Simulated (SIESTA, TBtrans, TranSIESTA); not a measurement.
# Green-function transport: In chain with one bond drawn out by 0.3 Å, first of a series, part 3 of 5

Aim: the trend of the conductance over a series that starts from In chain with one bond drawn out by 0.3 Å. The current runs along the third cell vector; the first and last atoms are layers of the leads.

SIESTA 5.4.2, TranSIESTA 5.4.2 and TBtrans 5.4.2; PBE, numerical atomic orbitals (DZP), PseudoDojo norm-conserving files converted to PSML; Green functions with half-infinite leads (the session's first sound run).

So far, conductance (G₀): step 4 (T(E) at 0 V, case stretch 0.3 Å) 2.86. Also open channels of the lead: step 4 3.00.

## Step 5: Self-consistent junction under bias, case stretch 0.3 Å

This step: PBE, numerical atomic orbitals (DZP), PseudoDojo norm-conserving files converted to PSML; open system by non-equilibrium Green functions (TranSIESTA 5.4.2).

The lower lead's level is set to +0.25 eV and the upper one's to -0.25 eV. The run starts from the density of the voltage before, since a large jump in bias often fails to converge.

DEV.fdf

```
SystemLabel DEV
NumberOfAtoms 10
NumberOfSpecies 1
%block ChemicalSpeciesLabel
  1 49 In
%endblock ChemicalSpeciesLabel
LatticeConstant 1.0 Ang
%block LatticeVectors
  9.000000 0.000000 0.000000
  0.000000 9.000000 0.000000
  0.000000 0.000000 29.800000
%endblock LatticeVectors
AtomicCoordinatesFormat Ang
%block AtomicCoordinatesAndAtomicSpecies
  4.500000 4.500000 1.475000 1
  4.500000 4.500000 4.425000 1
  4.500000 4.500000 7.375000 1
  4.500000 4.500000 10.325000 1
  4.500000 4.500000 13.275000 1
  4.500000 4.500000 16.525000 1
  4.500000 4.500000 19.475000 1
  4.500000 4.500000 22.425000 1
  4.500000 4.500000 25.375000 1
  4.500000 4.500000 28.325000 1
%endblock AtomicCoordinatesAndAtomicSpecies
XC.Functional GGA
XC.Authors PBE
PAO.BasisSize DZP
PAO.EnergyShift 0.01 Ry
PAO.SplitNorm 0.15
Mesh.Cutoff 250 Ry
ElectronicTemperature 300 K
Spin non-polarized
MaxSCFIterations 120
SCF.MustConverge true
SCF.DM.Tolerance 0.002
SCF.H.Tolerance 0.03 eV
TS.SCF.DM.Tolerance 0.0001
TS.SCF.H.Tolerance 3.675e-04 Ry
SCF.Mixer.Method Pulay
SCF.Mixer.Weight 0.1
SCF.Mixer.History 4
WriteMullikenPop 1
%block kgrid.MonkhorstPack
  1 0 0 0.0
  0 1 0 0.0
  0 0 6 0.0
%endblock kgrid.MonkhorstPack
%block TS.Elecs
  Left
  Right
%endblock TS.Elecs
%block TS.Elec.Left
  HS ELEC.TSHS
  DM-init bulk
  chemical-potential Left
  semi-inf-direction -A3
  electrode-position 1
  bulk true
  Eta 0.0001 eV
  Out-of-core true
  tbt.Out-of-core false
%endblock TS.Elec.Left
%block TS.Elec.Right
  HS ELEC.TSHS
  DM-init bulk
  chemical-potential Right
  semi-inf-direction +A3
  electrode-position end -1
  bulk true
  Eta 0.0001 eV
  Out-of-core true
  tbt.Out-of-core false
%endblock TS.Elec.Right
%block TS.ChemPots
  Left
  Right
%endblock TS.ChemPots
%block TS.ChemPot.Left
  mu V/2
  contour.eq
    begin
      C-Left
      T-Left
    end
%endblock TS.ChemPot.Left
%block TS.Contour.C-Left
  part circle
  from -40.0 eV + V/2 to -10 kT + V/2
  points 25
  method g-legendre
%endblock TS.Contour.C-Left
%block TS.Contour.T-Left
  part tail
  from prev to inf
  points 10
  method g-fermi
%endblock TS.Contour.T-Left
%block TS.ChemPot.Right
  mu -V/2
  contour.eq
    begin
      C-Right
      T-Right
    end
%endblock TS.ChemPot.Right
%block TS.Contour.C-Right
  part circle
  from -40.0 eV - V/2 to -10 kT - V/2
  points 25
  method g-legendre
%endblock TS.Contour.C-Right
%block TS.Contour.T-Right
  part tail
  from prev to inf
  points 10
  method g-fermi
%endblock TS.Contour.T-Right
TS.Elecs.Neglect.Principal true
TS.Contours.Eq.Pole 2.5 eV
%block TS.Contours.nEq
  neq
%endblock TS.Contours.nEq
%block TS.Contour.nEq.neq
  part line
  from -|V|/2 - 5 kT to |V|/2 + 5 kT
  delta 0.02 eV
  method mid-rule
%endblock TS.Contour.nEq.neq
SaveElectrostaticPotential true
DM.UseSaveDM true
SolutionMethod transiesta
TS.Voltage 0.5 eV
TS.SCF.dQ.Converge false
TS.Contours.nEq.Eta 0.005 eV
```

Run with:

```sh
> OMP_NUM_THREADS=1 mpirun -n 4 siesta DEV.fdf > s0.scf0.5.out
```

The log of the run:

```text
[set-up: chosen lines alone; mixer, timer, moment and ruler lines and repeats of a warning are left out throughout]
                           *  WELCOME TO SIESTA  *
reinit: Reading from file DEV.fdf
reinit: System Label: DEV
Semicore shell(s) with 10 electrons included in the valence for In
# WARNING: This information might be incomplete!
siesta: System type = chain
initatomlists: Number of atoms, orbitals, and projectors:     10   180   180
redata: Spin configuration                          = none
redata: Mesh Cutoff                                 =   250.0000 Ry
redata: Max. number of SCF Iter                     =      120
Total number of electrons:   130.000000
siesta: k-grid: Number of k-points = 4
ts: Voltage                                         =    0.5000 Volts
ts: Electronic temperature                          =  300.000000 K
ts: Solution method                                 =    BTD
ts:           >> Electrodes <<
ts: >> Left
ts:   Semi-infinite direction for electrode         = negative wrt. E3
ts:   Chemical shift                                =    0.250000 eV
ts:   Electronic temperature                        =  300.000000 K
ts:   Bulk H, S in electrode region                 =    T
ts: >> Right
ts:   Semi-infinite direction for electrode         = positive wrt. E3
ts:   Chemical shift                                =   -0.250000 eV
ts:   Electronic temperature                        =  300.000000 K
ts:   Bulk H, S in electrode region                 =    T
ts:            >> Residual contour <<
ts:    Number of poles                              =   16
ts:    Number of poles                              =   16
ts:          >> Equilibrium contour <<
ts:         >> non-Equilibrium contour <<
 Left principal cell is perfect!
 Right principal cell is perfect!
Attempting to read DM, EDM from TSDE file... Succeeded...
                     *  WELCOME TO TRANSIESTA  *
InitMesh: MESH = 90 x 90 x 288 = 2332800
InitMesh: Mesh cutoff (required, used) =   250.000   258.139 Ry
[...]
transiesta: Charge distribution, target =    130.00000
Total charge                  [Q]  :    130.00165
Device                        [D]  :     51.15063
Left                          [E1] :    38.15979
Left                 / device [C1] :     0.84562
Right                         [E2] :    38.15979
Right                / device [C2] :     0.84561
Other                         [O]  :      0.84021
Excess charge                [dQ]  :  1.64754E-03
ts-q:         D        E1        C1        E2        C2         dQ
ts-q:    49.412    38.160     0.705    38.160     0.592 -0.213E+01
[...]
iscf     Eharris(eV)        E_KS(eV)     FreeEng(eV)     dDmax    Ef(eV) dHmax(eV)
ts-scf:    1   -22441.111905   -22468.670900   -22468.670900  0.193547 -3.328266 11.366575
ts-q:    57.234    38.160     0.908    38.160     1.101  0.640E+01
ts-scf:    2   -22254.684917   -22459.537050   -22459.537050  0.655436 -3.328266 36.750618
ts-q:    51.240    38.160     0.716    38.160     0.959  0.751E-01
ts-scf:    3   -22456.212473   -22480.917547   -22480.917547  0.563655 -3.328266  4.680675
ts-q:    51.227    38.160     0.719    38.160     0.949  0.547E-01
ts-scf:    4   -22481.156878   -22481.045484   -22481.045484  0.008067 -3.328266  4.304712
ts-q:    51.516    38.160     0.714    38.160     1.045  0.435E+00
ts-scf:    5   -22475.939346   -22479.081504   -22479.081504  0.103684 -3.328266  9.267459
ts-q:    52.964    38.160     0.872    38.160     0.816  0.181E+01
ts-scf:    6   -22453.423749   -22479.653230   -22479.653230  0.411854 -3.328266 16.240868
ts-q:    52.294    38.160     0.814    38.160     0.812  0.108E+01
ts-scf:    7   -22485.825275   -22482.604874   -22482.604874  0.143012 -3.328266  9.402259
ts-q:    52.054    38.160     0.799    38.160     0.817  0.830E+00
ts-scf:    8   -22483.758016   -22483.036448   -22483.036448  0.048016 -3.328266  7.302649
ts-q:    51.608    38.160     0.785    38.160     0.821  0.374E+00
ts-scf:    9   -22482.568716   -22482.818417   -22482.818417  0.059493 -3.328266  3.907817
ts-q:    51.085    38.160     0.746    38.160     0.836 -0.173E+00
ts-scf:   10   -22479.124637   -22481.425232   -22481.425232  0.079016 -3.328266  1.203245
ts-q:    51.307    38.160     0.730    38.160     0.839  0.357E-01
ts-scf:   11   -22482.154226   -22481.831394   -22481.831394  0.041488 -3.328266  0.779530
ts-q:    51.265    38.160     0.729    38.160     0.834 -0.124E-01
ts-scf:   12   -22481.473281   -22481.658047   -22481.658047  0.005045 -3.328266  0.537381
ts-q:    51.237    38.160     0.724    38.160     0.835 -0.443E-01
ts-scf:   13   -22481.361654   -22481.513355   -22481.513355  0.006794 -3.328266  0.247053
ts-q:    51.226    38.160     0.721    38.160     0.836 -0.567E-01
ts-scf:   14   -22481.380635   -22481.448285   -22481.448285  0.003231 -3.328266  0.114849
ts-q:    51.217    38.160     0.720    38.160     0.836 -0.665E-01
ts-scf:   15   -22481.347116   -22481.398916   -22481.398916  0.003485 -3.328266  0.029913
ts-q:    51.219    38.160     0.721    38.160     0.837 -0.633E-01
ts-scf:   16   -22481.441260   -22481.419777   -22481.419777  0.001553 -3.328266  0.026898
ts-q:    51.214    38.160     0.721    38.160     0.836 -0.693E-01
ts-scf:   17   -22481.365787   -22481.393683   -22481.393683  0.001248 -3.328266  0.036528
ts-q:    51.217    38.160     0.721    38.160     0.837 -0.658E-01
ts-scf:   18   -22481.426394   -22481.409549   -22481.409549  0.000464 -3.328266  0.009792
ts-q:    51.218    38.160     0.721    38.160     0.836 -0.649E-01
ts-scf:   19   -22481.415581   -22481.412546   -22481.412546  0.000458 -3.328266  0.012922
ts-q:    51.216    38.160     0.721    38.160     0.836 -0.664E-01
ts-scf:   20   -22481.399545   -22481.406178   -22481.406178  0.000173 -3.328266  0.008918
ts-q:    51.217    38.160     0.721    38.160     0.836 -0.662E-01
ts-scf:   21   -22481.406036   -22481.406092   -22481.406092  0.000188 -3.328266  0.005233
ts-q:    51.217    38.160     0.721    38.160     0.836 -0.663E-01
ts-scf:   22   -22481.402795   -22481.404465   -22481.404465  0.000282 -3.328266  0.003646
ts-q:    51.217    38.160     0.721    38.160     0.836 -0.655E-01
ts-scf:   23   -22481.411661   -22481.407926   -22481.407926  0.000117 -3.328266  0.004727
ts-q:    51.217    38.160     0.721    38.160     0.836 -0.657E-01
ts-scf:   24   -22481.404296   -22481.406182   -22481.406182  0.000219 -3.328266  0.003975
ts-q:    51.217    38.160     0.721    38.160     0.836 -0.662E-01
ts-scf:   25   -22481.402848   -22481.404561   -22481.404561  0.000092 -3.328266  0.002716
SCF Convergence by DM+H criterion
max |DM_out - DM_in|         :     0.0000921601
max |H_out - H_in|      (eV) :     0.0027160459
     Q(TS) - Q(dev)          :    -0.0661959235
SCF cycle converged after 25 iterations
[...]
siesta: E_KS(eV) =           -18058.8345
[...]
Max    0.570551    constrained
[...]
Max    0.570551    constrained
[...]
transiesta: Charge distribution, target =    130.00000
Total charge                  [Q]  :    129.93380
Device                        [D]  :     51.21684
Left                          [E1] :    38.15979
Left                 / device [C1] :     0.72110
Right                         [E2] :    38.15979
Right                / device [C2] :     0.83608
Other                         [O]  :      0.84021
Excess charge                [dQ]  : -6.61959E-02
[...]
siesta: Final energy (eV):
siesta:  Band Struct. =   -1989.731907
siesta:       Kinetic =   11408.662667
siesta:       Hartree =   11345.435706
siesta:         Edftu =       0.000000
siesta:       Eso     =       0.000000
siesta:    Ext. field =       0.000000
siesta:         Exch. =   -5123.350442
siesta:         Corr. =    -318.876019
siesta:     Bulk bias =       0.000000
siesta:   Exch.-corr. =   -5442.226461
siesta:  Ion-electron =  -32957.432943
siesta:       Ion-ion =   -2413.273503
siesta:       Ekinion =       0.000000
siesta: D3 dispersion =       0.000000
siesta:         Total =  -18058.834534
ts:         E-dN  =      -4.397541
ts:     Band Stru =    -810.707986
ts:       Kinetic =    4566.805720
ts:      Ion-elec =  -30538.146023
ts:         Total =  -22481.404561
siesta:         Fermi =      -3.328266
siesta: Atomic forces (eV/Ang):
siesta:      1    0.000000    0.000000   -0.160142
siesta:      2   -0.000000   -0.000000   -0.084469
siesta:      3   -0.000000    0.000000    0.134631
siesta:      4    0.000000    0.000000   -0.335084
siesta:      5    0.000000   -0.000000    0.570551
siesta:      6   -0.000000    0.000000   -0.480849
siesta:      7   -0.000000   -0.000000    0.074061
siesta:      8    0.000000   -0.000000    0.391475
siesta:      9   -0.000000   -0.000000   -0.000767
siesta:     10    0.000000    0.000000   -0.191810
siesta: ----------------------------------------
siesta:    Tot   -0.000000    0.000000   -0.082402
[...]
WARNING: BASIS_ENTHALPY and BASIS_HARRIS_ENTHALPY files are deprecated. They will be removed in future releases.
[...]
Mulliken Atomic Populations:
Atom #   charge [q] valence [e]  Species
     1     0.000000   13.000000  In
     2     0.000231   12.999769  In
     3     0.059327   12.940673  In
     4     0.004414   12.995586  In
     5    -0.010159   13.010159  In
     6     0.007429   12.992571  In
     7     0.002886   12.997114  In
     8     0.001664   12.998336  In
     9     0.000404   12.999596  In
    10    -0.000000   13.000000  In
--------------------
 Total     0.066196
[...]
dhscf: Vacuum level (max, mean) =    0.228561   -0.190284 eV
[...]
Job completed
Job completed
```

It took 24 s on 4 MPI ranks of Arm Neoverse V1, shared host; peak memory 1.1 GiB.

This step gave:

```
excess charge of the open region : -0.0662 e
```

Electrostatic, mean over the points within 1.5 Å of the atoms' projections. Potential energy less that at 0 V, bias 0.5 V against z:

| z (Å) | potential energy less that at 0 V, bias 0.5 V (eV) |
| --- | --- |
| 0 | 0.251 |
| 1 | 0.226 |
| 2 | 0.198 |
| 3 | 0.166 |
| 4 | 0.135 |
| 5 | 0.110 |
| 6 | 0.113 |
| 7 | 0.194 |
| 8 | 0.246 |
| 9 | -0.0961 |
| 10 | -0.529 |
| 11 | -0.491 |
| 12 | -0.249 |
| 13 | -0.173 |
| 14 | -0.108 |
| 15 | -0.0950 |
| 16 | -0.164 |
| 17 | -0.176 |
| 18 | -0.171 |
| 19 | -0.209 |
| 20 | -0.220 |
| 21 | -0.244 |
| 22 | -0.265 |
| 23 | -0.241 |
| 24 | -0.217 |
| 25 | -0.206 |
| 26 | -0.204 |
| 27 | -0.209 |
| 28 | -0.219 |
| 29 | -0.235 |

The open region is not held to a fixed charge; it ends 0.066 electron under neutrality, which can shift levels. The potential overshoots the leads' levels inside the junction.

## Step 6: Transmission and current under bias, case stretch 0.3 Å

This step: PBE, numerical atomic orbitals (DZP), PseudoDojo norm-conserving files converted to PSML; open system by non-equilibrium Green functions (TBtrans 5.4.2).

The transmission is formed anew from the Hamiltonian under bias, and the current is its integral weighted by the difference of the leads' Fermi functions.

TBT.fdf

```
TS.Voltage 0.5 eV
%block TBT.k
  1 0 0 0.0
  0 1 0 0.0
  0 0 1 0.0
%endblock TBT.k
%block TBT.Contour.line
  from -2.0125 eV to 2.0125 eV
  delta 0.025 eV
  method mid-rule
%endblock TBT.Contour.line
TBT.T.Bulk true
TBT.DOS.Gf true
TBT.T.Eig 3
TBT.Elecs.Eta 0.0001 eV
TBT.DOS.A true
TBT.Current.Orb true
%include DEV.fdf
```

Run with:

```sh
> OMP_NUM_THREADS=1 mpirun -n 4 tbtrans TBT.fdf > s0.tbt0.5.out
```

The log of the run:

```text
[set-up: chosen lines alone; mixer, timer, moment and ruler lines and repeats of a warning are left out throughout]
                           *  WELCOME TO TBtrans  *
reinit: Reading from file TBT.fdf
reinit: System Label: DEV
tbt: Number of transport k-points = 1
tbt: Electronic temperature (reference)             =  300.0000 K
tbt: Voltage                                        =    0.5000 Volts
tbt:           >> Electrodes <<
tbt: >> Left
tbt:   Chemical shift                               =    0.250000 eV
tbt:   Electronic temperature                       =  300.000000 K
tbt:   Electrode self-energy imaginary Eta          =  0.1000E-03 eV
tbt: >> Right
tbt:   Chemical shift                               =   -0.250000 eV
tbt:   Electronic temperature                       =  300.000000 K
tbt:   Electrode self-energy imaginary Eta          =  0.1000E-03 eV
ts:              >> TBtrans contour <<
 Left principal cell is perfect!
 Right principal cell is perfect!
Region (4): [A]-device
  [ 4 -- 7 ]
  [ 1 -- 3 ]
  [ 4 -- 5 ]
  [ 8 -- 10 ]
  [ 6 -- 7 ]
Region (3): [TRI] device region
tbt: [memory] sum of electrode and sparse: 728.969 kB
tbt: Estimated file size of DEV.TBT.nc: 2.842 MB
[...]
Currents (ensure entire Fermi function window):
Left -> Right, V [V] / I [A]: 0.500000     V / 0.243653E-04 A
Left -> Right, V [V] / P [W]: 0.500000     V / -.506446E-05 W
```

Wall time 1.4 s (4 MPI ranks); peak memory 0.19 GiB.

This step gave:

* transmission at the Fermi level: 0.9795
* current: 4.87e-5 A, both spins

One spin; bias 0.5 V; set to 0 where a lead has no channel. Table of transmission by energy, zero at the mean Fermi level:

energy (eV), transmission and a bar:
```
   -2.000       0.00 
   -1.900       0.00 
   -1.800       0.00 
   -1.700       0.00 
   -1.600       0.00 
   -1.500       0.00 
   -1.400       0.00 
   -1.300       0.00 
   -1.200       0.00 
   -1.100       0.00 
   -1.000       0.90 #########
   -0.900       0.99 ##########
   -0.800       1.00 ##########
   -0.700       1.00 ##########
   -0.600       0.99 ##########
   -0.500       0.99 ##########
   -0.400       0.99 ##########
   -0.300       0.99 ##########
   -0.200       0.98 ##########
   -0.100       0.98 ##########
    0.000       0.98 ##########
    0.100       1.34 ##############
    0.200       1.99 ####################
    0.300       2.22 #######################
    0.400       2.37 ########################
    0.500       2.49 #########################
    0.600       2.59 ###########################
    0.700       2.68 ###########################
    0.800       2.76 ############################
    0.900       2.83 #############################
    1.000       2.87 #############################
    1.100       2.91 ##############################
    1.200       2.93 ##############################
    1.300       2.93 ##############################
    1.400       2.93 ##############################
    1.500       2.91 ##############################
    1.600       2.89 ##############################
    1.700       2.86 #############################
    1.800       2.83 #############################
    1.900       2.79 #############################
    2.000       2.76 ############################
```

The current is 48.7 μA for both spins, so I/V is 1.26 G0. TBtrans prints one spin, half of that. It rests on the potential of the step before, which overshoots the leads' levels, so it shares that doubt. By hand: Landauer's sum over the window from -0.25 to 0.25 eV: T at five even points is 0.985, 0.982, 0.979, 1.64, 2.12, Simpson's rule gives a mean of 1.30, and I ≈ 77.48 µS × 1.30 × 0.5 V = 50.3 μA, with sharp Fermi edges.

## Step 7: Self-consistent junction, 0 V, case stretch 0.7 Å

This step: PBE, numerical atomic orbitals (DZP), PseudoDojo norm-conserving files converted to PSML; open system by non-equilibrium Green functions (TranSIESTA 5.4.2).

Changed here: stretch 0.7 Å.

Edit DEV.fdf of step 5 so:

```diff
@@ -10,3 +10,3 @@
   0.000000 9.000000 0.000000
-  0.000000 0.000000 29.800000
+  0.000000 0.000000 30.200000
 %endblock LatticeVectors
@@ -19,7 +19,7 @@
   4.500000 4.500000 13.275000 1
-  4.500000 4.500000 16.525000 1
-  4.500000 4.500000 19.475000 1
-  4.500000 4.500000 22.425000 1
-  4.500000 4.500000 25.375000 1
-  4.500000 4.500000 28.325000 1
+  4.500000 4.500000 16.925000 1
+  4.500000 4.500000 19.875000 1
+  4.500000 4.500000 22.825000 1
+  4.500000 4.500000 25.775000 1
+  4.500000 4.500000 28.725000 1
 %endblock AtomicCoordinatesAndAtomicSpecies
@@ -33,3 +33,3 @@
 Spin non-polarized
-MaxSCFIterations 120
+MaxSCFIterations 200
 SCF.MustConverge true
@@ -38,6 +38,6 @@
 TS.SCF.DM.Tolerance 0.0001
-TS.SCF.H.Tolerance 3.675e-04 Ry
+TS.SCF.H.Tolerance 2.205e-04 Ry
 SCF.Mixer.Method Pulay
 SCF.Mixer.Weight 0.1
-SCF.Mixer.History 4
+SCF.Mixer.History 10
 WriteMullikenPop 1
@@ -46,3 +46,3 @@
   0 1 0 0.0
-  0 0 6 0.0
+  0 0 5 0.0
 %endblock kgrid.MonkhorstPack
@@ -132,3 +132,3 @@
 SolutionMethod transiesta
-TS.Voltage 0.5 eV
+TS.Voltage 0 eV
 TS.SCF.dQ.Converge false
```

Run with:

```sh
> OMP_NUM_THREADS=1 mpirun -n 4 siesta DEV.fdf > s1.scf0.out
```

The log of the run:

```text
[...]
initatomlists: Number of atoms, orbitals, and projectors:     10   180   180
siesta: k-grid: Number of k-points = 3
ts: Voltage                                         =    0.0000 Volts
Attempting to read DM, EDM from TSDE file... Failed...
Attempting to read DM from file... Failed...
InitMesh: MESH = 90 x 90 x 288 = 2332800
[...]
iscf     Eharris(eV)        E_KS(eV)     FreeEng(eV)     dDmax    Ef(eV) dHmax(eV)
[...]
ts-scf:   10   -22481.175239   -22481.152542   -22481.152542  0.000801 -3.317056  0.003015
[...]
ts-q:    51.155    38.160     0.845    38.160     0.845  0.480E-02
ts-scf:   13   -22481.149867   -22481.148314   -22481.148314  0.000065 -3.317056  0.001264
[...]
SCF Convergence by DM+H criterion
max |DM_out - DM_in|         :     0.0000646838
max |H_out - H_in|      (eV) :     0.0012636978
     Q(TS) - Q(dev)          :     0.0047991171
SCF cycle converged after 13 iterations
Total charge                  [Q]  :    130.00480
Excess charge                [dQ]  :  4.79912E-03
siesta:         Total =  -18058.578287
siesta:         Fermi =      -3.317056
dhscf: Vacuum level (max, mean) =   -0.015032   -0.078907 eV
Job completed
```

Elapsed: 25 s, on 4 MPI ranks; peak memory 1.1 GiB.

Numbers from this step:

```
excess charge of the open region : 0.0048 e
```

The open region is not held to a fixed charge; it ends 0.0048 electron over neutrality, which is small.

(Part 3 of 5 ends here.)

[Logs are printed without paths, hosts, clocks, repeated set-up lines and the standing remarks that a program may print on its own settings, such as how far it seeks lower states.]

[Hosts, paths, dates, database ids (printed as entryN), source tags and the programs' standing remarks are cut or masked in the printed files.]

[The hand estimate by Mott's formula is printed only where it lies within 25 % of the full integral.]
